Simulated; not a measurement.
Consider ZnGaAsSe (zincblende [110] superlattice) (Pmm2).

The structure was built from a prototype and need not be the compound's stable phase.

The structure is orthorhombic, space group Pmm2 (No. 25). The conventional cell has a = 3.951 Å, b = 4.004 Å, c = 5.549 Å, α = 90.00°, β = 90.00°, γ = 90.00°. Nearest to Zn lie 2 As at 2.37 Å and 2 Se at 2.46 Å. Nearest to Se lie 2 Zn at 2.46 Å and 2 Ga at 2.49 Å. Ga has 2 As at 2.39 Å and 2 Se at 2.49 Å nearest. Nearest to As lie 2 Zn at 2.37 Å and 2 Ga at 2.39 Å. It derives from ZnSe. Farther neighbours and most contacts between anions are not listed.

```
Zn Se Ga As
1.0
     3.95051    0.00000    0.00000
     0.00000    5.54914    0.00017
     0.00000    0.00012    4.00377
Zn Se Ga As
1 1 1 1
Direct
  0.00000 0.98340 0.24996
  0.50000 0.24752 0.25003
  0.50000 0.51399 0.75003
  0.00000 0.75509 0.74998
```

The structure was relaxed with LDA. The runs that relaxed it are not among those shown.

Gaps computed with an electronic-structure code without a self-energy: LDA 0.28 eV.

Question: What gap should G0W0 on LDA give (4×4×4 mesh, 170 empty bands, screening to 90 eV, PAW set soft_1 files)?

About 0.98 eV: on its mesh the run moves the gap from 0.27 eV by +0.71 eV. Bands and cutoff are finite, so the gap is not at the basis limit. The miss can reach some tenths of an eV and take either sign; the mesh is an error of its own. The 4×4×4 mesh is coarse for this cell (its supercell is 16 Å along the shortest edge). The RPA ε∞ on it, from the LDA start, is 24.83, 32.30 and 92.02; such meshes misread the long-range screening, most where the gap is narrow. The RPA ε∞ on this mesh reaches over 25; with a narrow direct gap a coarse mesh can overstate it, and the correction is then too small. The many-body steps are scalar-relativistic: spin-orbit coupling is not in them.

Measured cost of the runs behind these results (LDA, ZnGaAsSe, 4 atoms, cutoff 420 eV), all on 4 threads of Arm Neoverse V1, shared host:

| run | k-mesh | empty bands | screening cutoff | frequencies | wall time |
| --- | --- | --- | --- | --- | --- |
| SCF and bands | 6×4×6 | – | – | – | 10 s |
| G0W0 | 4×4×4 | 170 | 90 eV | contour deformation | 2.9 min |

[Paths, hosts, dates, memory and timing lines, banners, echoed tables and standing remarks are left out of the program output.]

[Logs are printed without paths, hosts, clocks, repeated set-up lines and the standing remarks that a program may print on its own settings, such as how far it seeks lower states.]

[Runs of the session that timed out or met a known fault of the program may be left out.]

[Cells called generated may have been cut or substituted from an entry of the Crystallography Open Database or the Materials Project.]

[Hosts, paths, dates, database ids (printed as entryN), source tags and the programs' standing remarks are cut or masked in the printed files.]
